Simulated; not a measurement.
Records of electronic-structure calculations.

**Cu-Rh-Rh-Cu stack of (111) layers: electron–phonon coupling and resistivity**

The cell holds 4 atoms: 2 Cu and 2 Rh. Cell: a = 2.614 Å, b = 2.614 Å, c = 36.964 Å, α = 90.0°, β = 90.0°, γ = 120.0°. Vacuum lies along c.

```xyz
4
Lattice="2.6137 0.0000 0.0000 -1.3069 2.2635 0.0000 0.0000 0.0000 36.9636" Properties=species:S:1:pos:R:3
Cu    0.0000    0.0000    5.5929
Rh    0.0000    1.5090    7.7014
Rh    1.3069    0.7545    9.8804
Cu    0.0000    0.0000   11.9889
```

- method: DFT PBEsol, scalar-relativistic, plane waves, PAW; PAW set soft_1
- program: unnamed code
- settings of one run: cutoff 420 eV, 12×12×1 k-mesh, Methfessel-Paxton occupations, smearing width 0.2 eV, 24×24×1 scattering mesh, 3×3×1 q-mesh, PAW set soft 1
- cost: 9 runs, 51 min in all on 4 threads of Arm Neoverse V1, shared host (the runs of this entry)
- notes: Values taken over the cell’s volume include its vacuum. The program’s warnings: eigensolver not converged and symmetry narrowed by fft grid. The resistivity is not converged: the component that moves most changes by 30 % between the two finest meshes at 300 K. The structure is a hand-built model. In the run quoted no mode is imaginary at the wavevectors of the 3×3×1 mesh; another run of the session found or stopped at an imaginary mode. A coarser run stopped at an imaginary mode, so the soft modes hang on the meshes. Only scattering by harmonic phonons counts; impurities, grain boundaries and thermal expansion are left out. The structure was built by hand as an ordered model, and its stability against other phases was not tested.
- run: PBEsol, q 3×3×1, k 12×12×1, scattering 24×24×1
- coupling constant λ: 0.559
- log mean phonon energy ħω_log: 17.4 meV
- states at the Fermi level: 3.13 states/eV/spin/cell
- sheet resistance at 300 K: 114 Ω per square
- change between its two finest scattering meshes: λ 33 %, resistivity at 300 K 30 %
- time of that run: 18 min

On the last rung that gave a resistivity at the base settings (q 3×3×1, k 12×12×1, scattering 24×24×1), Cu-Rh-Rh-Cu stack of (111) layers has λ = 0.56 and a phonon-limited sheet resistance of 114 Ω per square at 300 K.

[Logs are printed without paths, hosts, clocks, repeated set-up lines and the standing remarks that a program may print on its own settings, such as how far it seeks lower states.]

[Hosts, paths, dates, database ids (printed as entryN), source tags and the programs' standing remarks are cut or masked in the printed files.]
